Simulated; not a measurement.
# Angle-resolved view of ZrS2 on MoS2, part 3 of 5

Wanted: the spectral function of ZrS2 on MoS2 in each sheet's zone.

DFT, PBE, plane-wave PAW, default files, scalar-relativistic (the session's first sound run).

So far, ionisation potential, upper face (eV): step 2 (relaxing the atoms) 5.96.

**3. Effective bands (continued)**

Simulated valence spectra by photon energy, shown to 13 eV, since a deeper line would dwarf them at some energies; the 100 % can be that line's tail at the edge; this run's widths, added to any smearing of the DOS itself: Gaussian 0.15 eV, Lorentzian 0.2 eV plus 0.05 an eV of depth. The intensity by binding energy, zero at the valence-band maximum; values in % of the maximum within 13 eV:

| binding energy (eV) | 21.2 eV | 40.8 eV | 1486.7 eV | 5414.7 eV | 9251.7 eV |
| --- | --- | --- | --- | --- | --- |
| -1.0 | 1.84 | 1.94 | 1.91 | 0.905 | 0.684 |
| -0.5 | 3.28 | 3.35 | 3.23 | 1.41 | 1.02 |
| 0.0 | 14.6 | 14.7 | 13.8 | 5.40 | 3.50 |
| 0.5 | 41.9 | 41.4 | 39.1 | 14.8 | 9.40 |
| 1.0 | 53.0 | 50.2 | 49.3 | 18.7 | 12.3 |
| 1.5 | 59.5 | 54.6 | 54.6 | 21.0 | 14.1 |
| 2.0 | 61.8 | 58.3 | 55.6 | 21.8 | 14.8 |
| 2.5 | 81.6 | 80.5 | 64.3 | 24.4 | 16.5 |
| 3.0 | 95.2 | 94.3 | 71.1 | 26.6 | 17.8 |
| 3.5 | 80.0 | 78.4 | 65.7 | 27.0 | 19.4 |
| 4.0 | 67.5 | 65.7 | 60.2 | 27.5 | 21.3 |
| 4.5 | 37.2 | 36.0 | 32.9 | 14.6 | 11.0 |
| 5.0 | 32.1 | 29.6 | 32.1 | 13.7 | 9.90 |
| 5.5 | 27.0 | 24.6 | 28.3 | 12.5 | 9.18 |
| 6.0 | 9.70 | 9.12 | 10.9 | 5.34 | 4.21 |
| 6.5 | 3.61 | 3.82 | 4.53 | 2.55 | 2.13 |
| 7.0 | 2.07 | 2.51 | 3.14 | 2.04 | 1.79 |
| 7.5 | 1.40 | 2.01 | 2.72 | 1.99 | 1.82 |
| 8.0 | 1.04 | 1.81 | 2.68 | 2.15 | 2.03 |
| 8.5 | 0.805 | 1.79 | 2.91 | 2.51 | 2.41 |
| 9.0 | 0.648 | 1.94 | 3.44 | 3.13 | 3.04 |
| 9.5 | 0.534 | 2.32 | 4.43 | 4.18 | 4.10 |
| 10.0 | 0.449 | 3.12 | 6.32 | 6.11 | 6.04 |
| 10.5 | 0.383 | 4.95 | 10.4 | 10.2 | 10.1 |
| 11.0 | - | 10.2 | 21.7 | 21.4 | 21.2 |
| 11.5 | - | 28.0 | 59.0 | 58.0 | 57.6 |
| 12.0 | - | 44.1 | 99.2 | 98.7 | 98.5 |
| 12.5 | - | 28.8 | 78.9 | 81.5 | 82.4 |

Maxima picked by a test of local sharpness, so broad peaks and shoulders can be missing; peaks within 0.45 eV of a curve's cut are left out. Valence peaks, by row:

| photon energy (eV) | binding energy (eV) | height (% of the maximum within 13 eV) | main shell | its share (%) |
| --- | --- | --- | --- | --- |
| 21.2 | 5.196 | 34.44 | Mo 4d | 61.94 |
| 21.2 | 2.846 | 100 | Zr 4d | 48.24 |
| 21.2 | 1.846 | 62.79 | S 3p | 45 |
| 21.2 | 0.8462 | 58.32 | Mo 4d | 60.25 |
| 40.8 | 27.3 | 131.9 | Zr 4p | 99.55 |
| 40.8 | 11.95 | 44.45 | S 3s | 60.39 |
| 40.8 | 5.196 | 31.48 | Mo 4d | 71.79 |
| 40.8 | 2.846 | 100 | Zr 4d | 51.24 |
| 40.8 | 1.896 | 58.77 | Mo 4d | 37.87 |
| 40.8 | 0.8462 | 56.33 | Mo 4d | 66.02 |
| 1487 | 27.3 | 159.1 | Zr 4p | 99.52 |
| 1487 | 12.05 | 100 | S 3s | 88.47 |
| 1487 | 5.196 | 35.15 | Mo 4d | 53.7 |
| 1487 | 2.846 | 72.6 | S 3p | 41.97 |
| 1487 | 1.746 | 57.84 | S 3p | 53.45 |
| 1487 | 0.8462 | 54.44 | Mo 4d | 57.05 |
| 5415 | 27.3 | 160.5 | Zr 4p | 99.64 |
| 5415 | 12.1 | 100 | S 3s | 94.02 |
| 5415 | 5.196 | 14.97 | Mo 4d | 44.33 |
| 5415 | 3.896 | 28.61 | S 3p | 30.35 |
| 5415 | 1.796 | 22.73 | S 3p | 44.49 |
| 5415 | 0.8462 | 20.64 | Mo 4d | 52.93 |
| 9252 | 27.3 | 146.4 | Zr 4p | 99.63 |
| 9252 | 12.1 | 100 | S 3s | 94.77 |
| 9252 | 5.196 | 10.69 | Mo 4d | 35.05 |
| 9252 | 3.896 | 22.06 | S 3s | 35.72 |
| 9252 | 1.796 | 15.53 | S 3p | 39.92 |
| 9252 | 0.8462 | 13.31 | Mo 4d | 46.32 |

The planar mean, electrostatic potential oscillates, so the rows of the table below give means over windows of 1 Å about each position, cut where the curve ends. Its maxima inside the range that stand out by 2 % of the span (Å: eV): 7.7: -6.30, 9.4: -6.34, 11.7: 5.22. Its minima: 7.1: -8.03, 8.5: -18.8, 10.0: -8.04, 14.8: -13.8.

From the valence-band maximum. Table of planar mean, electrostatic potential by z; means over each step:

| z (Å) | planar mean, electrostatic potential (eV) |
| --- | --- |
| 0 | 5.90 |
| 1 | 5.87 |
| 2 | 5.86 |
| 3 | 5.86 |
| 4 | 5.85 |
| 5 | 5.70 |
| 6 | 2.24 |
| 7 | -7.15 |
| 8 | -11.7 |
| 9 | -12.5 |
| 10 | -7.26 |
| 11 | 1.55 |
| 12 | 4.44 |
| 13 | -3.24 |
| 14 | -8.02 |
| 15 | -10.9 |
| 16 | -5.31 |
| 17 | 2.20 |
| 18 | 5.78 |
| 19 | 5.95 |
| 20 | 5.96 |
| 21 | 5.96 |
| 22 | 5.95 |
| 23 | 5.93 |

The intensity has structure finer than the step of the table below, so its rows give means over 2 eV, whole bins alone (the curve runs from -29.3 to 1.38 eV). Peaks (eV: height): S K-beta -2.9: 100.0; S K-beta, E along x -3.0: 103; S K-beta, E along y -3.0: 103; S K-beta, E along z -1.6: 112; S L2,3 -12.1: 99.9.

Shapes are the site's partial DOS without matrix elements, which overweights lines from ligand s bands. Intensity against emission energy less the core level's binding energy, zero at the valence-band maximum; means over each step; values in % of the unpolarised maximum:

| emission energy less the core level's binding energy (eV) | S K-beta | S K-beta, E along x | S K-beta, E along y | S K-beta, E along z | S L2,3 | Zr L-beta2 | Mo L-beta2 |
| --- | --- | --- | --- | --- | --- | --- | --- |
| -28 | 0.516 | 0.520 | 0.520 | 0.508 | 0.302 | 0.511 | 0.455 |
| -26 | 0.389 | 0.401 | 0.401 | 0.364 | 0.237 | 0.513 | 0.552 |
| -24 | 0.195 | 0.196 | 0.196 | 0.193 | 0.190 | 0.476 | 0.686 |
| -22 | 0.192 | 0.191 | 0.191 | 0.194 | 0.259 | 0.572 | 0.882 |
| -20 | 0.229 | 0.227 | 0.227 | 0.233 | 0.409 | 0.769 | 1.20 |
| -18 | 0.299 | 0.295 | 0.295 | 0.307 | 0.769 | 1.15 | 1.77 |
| -16 | 0.446 | 0.434 | 0.434 | 0.470 | 2.14 | 2.09 | 3.18 |
| -14 | 1.09 | 1.02 | 1.02 | 1.22 | 19.0 | 5.99 | 8.72 |
| -12 | 1.88 | 1.70 | 1.70 | 2.24 | 73.0 | 16.4 | 16.1 |
| -10 | 1.55 | 1.54 | 1.54 | 1.57 | 7.69 | 8.25 | 9.53 |
| -8 | 3.47 | 3.62 | 3.62 | 3.16 | 1.46 | 6.86 | 13.8 |
| -6 | 24.4 | 26.6 | 26.6 | 19.9 | 1.66 | 19.1 | 46.3 |
| -4 | 77.8 | 78.7 | 78.7 | 76.0 | 5.54 | 74.6 | 87.4 |
| -2 | 95.6 | 91.8 | 91.8 | 103 | 3.92 | 70.5 | 98.4 |
| 0 | 28.8 | 24.4 | 24.4 | 37.5 | 0.914 | 18.5 | 65.2 |

Window up to 3.4 eV. Shell moments, by row:

| element | shell | occupied states an atom | centre of occupied part (eV) | rms width of occupied part (eV) | centre up to the window's top (eV) | rms width up to the window's top (eV) |
| --- | --- | --- | --- | --- | --- | --- |
| S | 3s | 1.756 | -11.5 | 2.851 | -11.18 | 3.526 |
| S | 3p | 4.37 | -3.045 | 2.261 | -2.193 | 2.893 |
| Mo | 5s | 0.518 | -9.626 | 4.67 | -8.453 | 5.705 |
| Mo | 5p* | 0.275 | -4.165 | 3.658 | -1.349 | 4.324 |
| Mo | 4d | 5.188 | -3.503 | 3.097 | -1.089 | 3.833 |
| Zr | 5s | 0.5462 | -8.677 | 4.925 | -7.263 | 5.924 |
| Zr | 4p | 5.872 | -27.32 | 0.1119 | -27.32 | 0.1119 |
| Zr | 5p* | 0.2919 | -4.076 | 3.578 | -1.397 | 4.259 |
| Zr | 4d | 2.718 | -4.299 | 3.373 | -0.1494 | 3.828 |

The broadened DOS, unweighted empty DOS by E, zero at the valence-band maximum; read off at these points:

| E (eV) | broadened DOS, unweighted empty DOS (states/eV/cell) |
| --- | --- |
| -0.97 | 0 |
| -0.87 | 0 |
| -0.77 | 0 |
| -0.67 | 0 |
| -0.57 | 0 |
| -0.47 | 0 |
| -0.37 | 3.1e-5 |
| -0.27 | 1.9e-4 |
| -0.17 | 0.00102 |
| -0.07 | 0.00455 |
| 0.03 | 0.0172 |
| 0.13 | 0.0551 |
| 0.23 | 0.151 |
| 0.33 | 0.355 |
| 0.43 | 0.718 |
| 0.53 | 1.26 |
| 0.63 | 1.93 |
| 0.73 | 2.66 |
| 0.83 | 3.37 |
| 1.03 | 4.77 |
| 1.13 | 5.41 |
| 1.23 | 5.93 |
| 1.33 | 6.31 |
| 1.43 | 6.63 |
| 1.53 | 7.10 |
| 1.63 | 7.95 |
| 1.73 | 9.35 |
| 1.83 | 11.3 |
| 1.93 | 13.8 |
| 2.03 | 16.4 |
| 2.13 | 18.9 |
| 2.23 | 20.8 |
| 2.33 | 22.2 |
| 2.43 | 23.1 |
| 2.53 | 23.6 |
| 2.63 | 24.0 |
| 2.73 | 24.2 |
| 2.83 | 24.1 |

The spectra weight each projected shell by its atomic cross section (Dirac–Hartree–Slater) and angular factor, for linear light with the analyser at 54.7° from the polarisation. Broadening, on top of any smearing of the DOS itself: a Gaussian of 0.15 eV and a Lorentzian of 0.2 eV plus 0.05 times the binding energy (full widths), Fermi edge at 300 K. Each atom is damped by exp[−depth/(λ cos θ)], θ = 0° from the normal, λ from the universal curve. Curves are cut 10 eV under the photon energy, above any shell that the free atom's threshold puts out of reach, or at the lower edge of the window: 10.9 eV at 21.2 eV, 29.3 eV at 40.8 eV, 29.3 eV at 1486.7 eV, 29.3 eV at 5414.7 eV and 29.3 eV at 9251.7 eV. A star in tables and legends marks shells that hold the states left over by the projection (0.9 % of the filled ones), a stand-in for orbitals that the files don't project on. Dipole terms alone, which is rough above 3 keV; no background, satellites or final-state effects.

Share of each shell in the spectrum's area (%), by photon energy:

| shell | 21.2 eV | 40.8 eV | 1486.7 eV | 5414.7 eV | 9251.7 eV |
| --- | --- | --- | --- | --- | --- |
| S 3s | 0.0 | 7.6 | 22.8 | 30.7 | 34.3 |
| S 3p | 34.8 | 12.6 | 14.9 | 6.2 | 4.2 |
| Mo 5s | 0.0 | 0.0 | 0.4 | 1.0 | 1.5 |
| Mo 4d | 37.2 | 20.9 | 14.4 | 6.3 | 4.0 |
| Zr 4p | 0.0 | 42.0 | 41.8 | 52.8 | 53.3 |
| Zr 4d | 27.8 | 16.7 | 5.1 | 1.8 | 1.0 |

Regions along c: top from 11.7 to 22.9 Å, bottom from 0.2 to 11.7 Å.

States with weight above 0.08 nearest the zero at K of the zone, within the window kept, -5.7 to 3.7 eV (levels that the program groups as degenerate share a row):

| E (eV) | weight, total | weight, top | weight, bottom |
| --- | --- | --- | --- |
| -1.85 | 0.44 | 0.20 | 0.24 |
| -1.83 | 0.86 | 0.24 | 0.61 |
| -1.51 | 0.93 | 0.00 | 0.93 |
| -0.97 | 0.26 | 0.00 | 0.26 |
| -0.97 | 0.13 | 0.00 | 0.13 |
| -0.71 | 0.37 | 0.01 | 0.36 |
| -0.69 | 0.73 | 0.02 | 0.70 |
| 0.00 | 0.17 | 0.00 | 0.17 |
| 2.00 | 0.50 | 0.50 | 0.00 |
| 2.01 | 0.50 | 0.50 | 0.00 |

States with weight above 0.08 nearest the zero at Γ of the zone, within the window kept, -5.7 to 3.7 eV (levels that the program groups as degenerate share a row):

| E (eV) | weight, total | weight, top | weight, bottom |
| --- | --- | --- | --- |
| -1.83 | 0.29 | 0.00 | 0.28 |
| -1.51 | 0.15 | 0.00 | 0.15 |
| -1.15 | 0.87 | 0.60 | 0.28 |
| -0.97 | 1.48 | 0.01 | 1.47 |
| -0.97 | 0.74 | 0.04 | 0.71 |
| -0.71 | 0.25 | 0.00 | 0.25 |
| -0.69 | 0.55 | 0.06 | 0.48 |
| -0.46 | 1.95 | 1.93 | 0.02 |
| 0.00 | 0.66 | 0.12 | 0.54 |
| 1.23 | 2.00 | 2.00 | 0.00 |

The largest force component on a free atom is 0.112 eV/Å. The relaxation held a dispersion term that this run leaves out, so the two needn't agree; the term doesn't enter the levels.

The run (SCF, states at listed k-points and DOS, PBE, Zr3Mo4S14, 21 atoms, k-mesh 6×6×1, cutoff 420 eV) took 5.1 min on 4 threads of Arm Neoverse N1, shared host.

[end of part 3 of 5]

[Hosts, paths, dates, database ids (printed as entryN), source tags and the programs' standing remarks are cut or masked in the printed files.]

[Maps of the electrostatic potential energy from the program leave out the sawtooth potential of an applied field or a dipole correction, so their vacuum need not be flat; work functions include it.]
